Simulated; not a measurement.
# N2 on Ag(110), ontop start, 2x2 cell: photoemission fingerprints, part 4 of 4

Aim: how the adsorbate changes the work function, the valence spectrum and the core levels in N2 on Ag(110), ontop start, 2x2 cell. Spin–orbit coupling is left out of the bands throughout.

DFT, PBE, plane-wave PAW, scalar-relativistic; PAW set soft_1.

So far, work function, upper face (eV): step 2 (the clean face) 4.22; step 3 (relaxation) 4.16; step 4 (bands by layer) 4.14; step 5 (before relaxation) 4.03.

### 8. Z+1 stand-in on atom 3

A single point: the atoms stay put, and the electrons are solved self-consistently.

System of this step: CdAg19N2. The cell holds 22 atoms: 2 N, 1 Cd and 19 Ag. Cell: a = 8.300 Å, b = 5.869 Å, c = 23.939 Å, α = 90.0°, β = 90.0°, γ = 90.0°. It derives from Ag. Regions: ad, 2 atoms (2 N); L1, 4 atoms (1 Cd and 3 Ag); L2, 4 atoms (4 Ag); L3, 4 atoms (4 Ag); rest, 8 atoms (8 Ag). Vacuum lies along c.

The same swap on atom 3.

input.yaml

```yaml
crystal:
  lattice:
    - [8.3, 0.0, 0.0]
    - [0.0, 5.8689862838, 0.0]
    - [0.0, 0.0, 23.9389862838]
  atoms:
    - { symbol: "N", position: [0.1091984788, 0.0, 0.7515301547] }
    - { symbol: "N", position: [0.025768144, 0.0, 0.7157202495] }
    - { symbol: Cd, position: [8.8707e-06, 0.0, 0.5554273171] }
    - { symbol: Ag, position: [0.5000094188, 0.0, 0.5552876902] }
    - { symbol: Ag, position: [-2.32676e-05, 0.5, 0.5552400433] }
    - { symbol: Ag, position: [0.5000446959, 0.5, 0.5552813251] }
    - { symbol: Ag, position: [0.2499565987, 0.2499370338, 0.4991578243] }
    - { symbol: Ag, position: [0.7500329221, 0.2499448516, 0.4991139892] }
    - { symbol: Ag, position: [0.2499565987, 0.7500629662, 0.4991578243] }
    - { symbol: Ag, position: [0.7500329221, 0.7500551484, 0.4991139892] }
    - { symbol: Ag, position: [0.0, 0.0, 0.435878655] }
    - { symbol: Ag, position: [0.5, 0.0, 0.435878655] }
    - { symbol: Ag, position: [0.0, 0.5, 0.435878655] }
    - { symbol: Ag, position: [0.5, 0.5, 0.435878655] }
    - { symbol: Ag, position: [0.25, 0.25, 0.374587565] }
    - { symbol: Ag, position: [0.75, 0.25, 0.374587565] }
    - { symbol: Ag, position: [0.25, 0.75, 0.374587565] }
    - { symbol: Ag, position: [0.75, 0.75, 0.374587565] }
    - { symbol: Ag, position: [0.0, 0.0, 0.313296474] }
    - { symbol: Ag, position: [0.5, 0.0, 0.313296474] }
    - { symbol: Ag, position: [0.0, 0.5, 0.313296474] }
    - { symbol: Ag, position: [0.5, 0.5, 0.313296474] }
kpoints:
  mp_grid: { grid: [6, 6, 1] }
scf:
  occupations: { method: fermi_dirac, width: 0.05 }
  n_extra_bands: 19
hamiltonian:
  xc: pbe
  pseudopotentials: { kind: paw, paw: { folder: soft_1 } }
output:
  forces: true
  write_potential: true
  volumetric_format: []
efield:
  axis: 3
  dipole_correction: true
```

On the command line:

```bash
$ dft run input.yaml --threads 8 --pin off --max-ram 40960MiB --backend cuda --events-out ev --progress --plain --runs-dir out
```

Numbers of over 12 decimals in the logs are rounded to 6 here.

The program printed:

```text
[...]
Crystal: 22 atoms, lattice volume = 1166.130 Å³
Basis set: ecut = 420 eV, 22777 PW (Γ), exchange–correlation on 120×80×324 points (8 copies of the dense FFT grid, shifted against one another)
Bands: 215, of which v1, the nominal top of the filled ones, is band 196 counted from 1 (195 counted from 0)
Symmetry: 2 space group operations
[...]
k-points: 16 of 36 (time reversal used)
[...]
SCF iter   1: F=—  HF=-153243.720905 eV  |F-HF|=—  |Δ(HF+E_count)|=         —  Δρ=3.61e-2  dr2=1.63e1  ethr=3.10e-3  p=-0.000 e·Å  D=-2.18e-7 V/Å  ΔV_dip=0.00 eV  dr2_dipole=3.25e-2  V_vac-E_F(+/−)=4.52/4.52 eV  ⟨swp⟩=6.7  Hψ=13984  notcnv=0  defer=1
[...]
SCF iter   6: F=—  HF=-153239.214229 eV  |F-HF|=—  |Δ(HF+E_count)|=   1.19e-3  Δρ=5.76e-4  dr2=3.86e-3  ethr=9.99e-6  p=0.015 e·Å  D=2.40e-3 V/Å  ΔV_dip=-0.06 eV  dr2_dipole=1.53e-5  V_vac-E_F(+/−)=4.08/4.13 eV  ⟨swp⟩=2.0  Hψ=5307  notcnv=0  defer=131
[...]
SCF 1 converged in 11 iterations: F = -153239.211183 eV  dr2 = 2.22e-8
[...]
SCF converged after 11 iterations
[...]
```

It took 5.2 s on 1 × NVIDIA GB200 with 8 threads of Arm Neoverse V2, shared host; peak memory 1.8 GiB; 15 s of CPU time.

Numbers from this step:

- free energy: -153239.2112 eV
- energy at zero smearing: -153239.1817 eV
- smearing term TS: 0.05898 eV
- Fermi energy: 2.380 eV

### 9. Z+1 stand-in on atom 6

System of this step: CdAg19N2. The cell holds 22 atoms: 2 N, 19 Ag and 1 Cd. Its edges and angles: a = 8.300 Å, b = 5.869 Å, c = 23.939 Å, α = 90.0°, β = 90.0°, γ = 90.0°. It derives from Ag. Regions: ad, 2 atoms (2 N); L1, 4 atoms (3 Ag and 1 Cd); L2, 4 atoms (4 Ag); L3, 4 atoms (4 Ag); rest, 8 atoms (8 Ag). Vacuum lies along c.

The same swap on atom 6.

Changes to input.yaml since step 8:

```diff
@@ -8,6 +8,6 @@
     - { symbol: "N", position: [0.025768144, 0.0, 0.7157202495] }
-    - { symbol: Cd, position: [8.8707e-06, 0.0, 0.5554273171] }
+    - { symbol: Ag, position: [8.8707e-06, 0.0, 0.5554273171] }
     - { symbol: Ag, position: [0.5000094188, 0.0, 0.5552876902] }
     - { symbol: Ag, position: [-2.32676e-05, 0.5, 0.5552400433] }
-    - { symbol: Ag, position: [0.5000446959, 0.5, 0.5552813251] }
+    - { symbol: Cd, position: [0.5000446959, 0.5, 0.5552813251] }
     - { symbol: Ag, position: [0.2499565987, 0.2499370338, 0.4991578243] }
```

The program printed:

```text
[...]
Crystal: 22 atoms, lattice volume = 1166.130 Å³
Basis set: ecut = 420 eV, 22777 PW (Γ), exchange–correlation on 120×80×324 points (8 copies of the dense FFT grid, shifted against one another)
Bands: 215, of which v1, the nominal top of the filled ones, is band 196 counted from 1 (195 counted from 0)
Symmetry: 2 space group operations
[...]
k-points: 16 of 36 (time reversal used)
[...]
SCF iter   1: F=—  HF=-153243.722585 eV  |F-HF|=—  |Δ(HF+E_count)|=         —  Δρ=3.61e-2  dr2=1.63e1  ethr=3.10e-3  p=-0.000 e·Å  D=-2.19e-7 V/Å  ΔV_dip=0.00 eV  dr2_dipole=3.40e-2  V_vac-E_F(+/−)=4.52/4.52 eV  ⟨swp⟩=6.7  Hψ=13998  notcnv=0  defer=1
[...]
SCF iter   6: F=—  HF=-153239.198962 eV  |F-HF|=—  |Δ(HF+E_count)|=   1.25e-2  Δρ=5.73e-4  dr2=3.77e-3  ethr=1.01e-5  p=0.012 e·Å  D=1.81e-3 V/Å  ΔV_dip=-0.04 eV  dr2_dipole=1.29e-5  V_vac-E_F(+/−)=4.09/4.13 eV  ⟨swp⟩=2.1  Hψ=6199  notcnv=0  defer=119
[...]
SCF 1 converged in 11 iterations: F = -153239.209475 eV  dr2 = 1.80e-8
[...]
SCF converged after 11 iterations
[...]
```

Run time: 4.1 s. Hardware: 1 × NVIDIA GB200 with 8 threads; peak memory 2 GiB.

Numbers from this step:

| Property | Result |
| --- | --- |
| free energy | -153239.2095 eV |
| energy at zero smearing | -153239.1801 eV |
| smearing term TS | 0.05883 eV |
| Fermi energy | 2.376 eV |

### 10. Z+1 stand-in on atom 11

System of this step: CdAg19N2. The cell holds 22 atoms: 2 N, 19 Ag and 1 Cd. Its edges and angles: a = 8.300 Å, b = 5.869 Å, c = 23.939 Å, α = 90.0°, β = 90.0°, γ = 90.0°. It derives from Ag. Regions: ad, 2 atoms (2 N); L1, 4 atoms (4 Ag); L2, 4 atoms (4 Ag); L3, 4 atoms (1 Cd and 3 Ag); rest, 8 atoms (8 Ag). Vacuum lies along c.

The same swap on atom 11.

Changes to input.yaml since step 9:

```diff
@@ -11,3 +11,3 @@
     - { symbol: Ag, position: [-2.32676e-05, 0.5, 0.5552400433] }
-    - { symbol: Cd, position: [0.5000446959, 0.5, 0.5552813251] }
+    - { symbol: Ag, position: [0.5000446959, 0.5, 0.5552813251] }
     - { symbol: Ag, position: [0.2499565987, 0.2499370338, 0.4991578243] }
@@ -16,3 +16,3 @@
     - { symbol: Ag, position: [0.7500329221, 0.7500551484, 0.4991139892] }
-    - { symbol: Ag, position: [0.0, 0.0, 0.435878655] }
+    - { symbol: Cd, position: [0.0, 0.0, 0.435878655] }
     - { symbol: Ag, position: [0.5, 0.0, 0.435878655] }
```

The program printed:

```text
[...]
Crystal: 22 atoms, lattice volume = 1166.130 Å³
Basis set: ecut = 420 eV, 22777 PW (Γ), exchange–correlation on 120×80×324 points (8 copies of the dense FFT grid, shifted against one another)
Bands: 215, of which v1, the nominal top of the filled ones, is band 196 counted from 1 (195 counted from 0)
Symmetry: 2 space group operations
[...]
k-points: 16 of 36 (time reversal used)
[...]
SCF iter   1: F=—  HF=-153243.452017 eV  |F-HF|=—  |Δ(HF+E_count)|=         —  Δρ=3.60e-2  dr2=1.56e1  ethr=3.10e-3  p=-0.000 e·Å  D=-2.57e-7 V/Å  ΔV_dip=0.00 eV  dr2_dipole=2.81e-3  V_vac-E_F(+/−)=4.53/4.53 eV  ⟨swp⟩=6.8  Hψ=13954  notcnv=0  defer=5
[...]
SCF iter   6: F=—  HF=-153239.054194 eV  |F-HF|=—  |Δ(HF+E_count)|=   1.65e-3  Δρ=6.65e-4  dr2=5.47e-3  ethr=1.03e-5  p=-0.003 e·Å  D=-5.12e-4 V/Å  ΔV_dip=0.01 eV  dr2_dipole=3.26e-5  V_vac-E_F(+/−)=4.17/4.16 eV  ⟨swp⟩=2.0  Hψ=5320  notcnv=0  defer=123
[...]
SCF 1 converged in 11 iterations: F = -153239.051080 eV  dr2 = 1.74e-8
[...]
SCF converged after 11 iterations
[...]
```

It took 5.6 s on 1 × NVIDIA GB200 with 8 threads; peak memory 2 GiB; 15 s of CPU time.

Numbers from this step:

```
free energy             : -153239.0511 eV
energy at zero smearing : -153239.0214 eV
smearing term TS        : 0.05939 eV
Fermi energy            : 2.332 eV
```

### 11. Shifts from the Z+1 runs

An atom with a screened core hole acts like the next element, so the difference of two such total energies is the shift between the two sites; positive is more bound. Shifts count from the last listed atom of each element.

| atom | region | replaced by | shell meant | free energy (eV) | shift (eV) |
| --- | --- | --- | --- | --- | --- |
| N1 | adsorbate | O | 1s | -152754.588 | -0.03 |
| N2 | adsorbate | O | 1s | -152754.562 | +0.00 |
| Ag3 | layer 1 | Cd | 3d | -153239.211 | -0.16 |
| Ag6 | layer 1 | Cd | 3d | -153239.209 | -0.16 |
| Ag11 | layer 3 | Cd | 3d | -153239.051 | +0.00 |

The stand-in's nearest image is 5.9 Å away. The method gives no absolute levels and the same shift for every shell of an atom.

### 12. What came out

```json
{
 "work function": "4.14 eV",
 "change from the clean face": "-0.09 eV",
 "Ag 4d centre of the filled part above −10 eV, from the plotted curve, layer 1": "-3.98 eV",
 "Ag 4d centre of the filled part above −10 eV, from the plotted curve, layer 3": "-4.29 eV",
 "N core shifts among the listed atoms, from the last listed one": "-0.03 to +0.00 eV",
 "Ag core shifts among the listed atoms, from the last listed one": "-0.16 to +0.00 eV"
}
```

What this shows: The Fermi level of N2 on Ag(110), ontop start, 2x2 cell lies 4.14 eV below the vacuum, a change of -0.09 eV from the clean face. Only the strongest levels a point were stored, too few to count surface states. After relaxation N2 stands 3.84 Å above the top layer, too far for a chemical bond. The bare lower face differs from the lower face of the clean 1×1 slab by 0.07 eV, a measure of the error from mesh and slab. Core shifts by the Z+1 route: N -0.03 to +0.00 eV; Ag -0.16 to +0.00 eV. Among the sites run, the most bound Ag 3d level is that of Ag11 (layer 3), bonded to 12 Ag; the least bound, 0.16 eV shallower, that of Ag3 (layer 1), tied with Ag6, bonded to 7 Ag. At 1486.7 eV the valence spectrum has its highest listed peaks within 13 eV at 3.2 eV (Ag 4d), 3.7 eV (Ag 4d), 4.2 eV (Ag 4d), 4.7 eV (Ag 4d) and 5.2 eV (Ag 4d). The shell named is the one with most of the intensity, cross sections included, not always the one with most states there. In the main run, from 1486.7 eV towards hard X-rays the Ag 5s share grows by 16 points, as its cross section falls more slowly with photon energy than those of the shells it gains on. With the starting positions, the work function moves from 4.14 to 4.03 eV. The run has no spin polarisation and ends without a clear gap; magnetic or distorted states weren't searched for. Spin–orbit coupling is left out, which matters for the heavy atoms here. The slab's own atoms span 5.8 Å, so bulk bands appear as a few quantum-well levels, and states of the two faces can mix. The program warns of density or levels in the vacuum in some of these runs, so vacuum levels and energy differences can be a little off.

[Logs are printed without paths, hosts, clocks, repeated set-up lines and the standing remarks that a program may print on its own settings, such as how far it seeks lower states.]

[Hosts, paths, dates, database ids (printed as entryN), source tags and the programs' standing remarks are cut or masked in the printed files.]

[Maps of the electrostatic potential energy from the program leave out the sawtooth potential of an applied field or a dipole correction, so their vacuum need not be flat; work functions include it.]
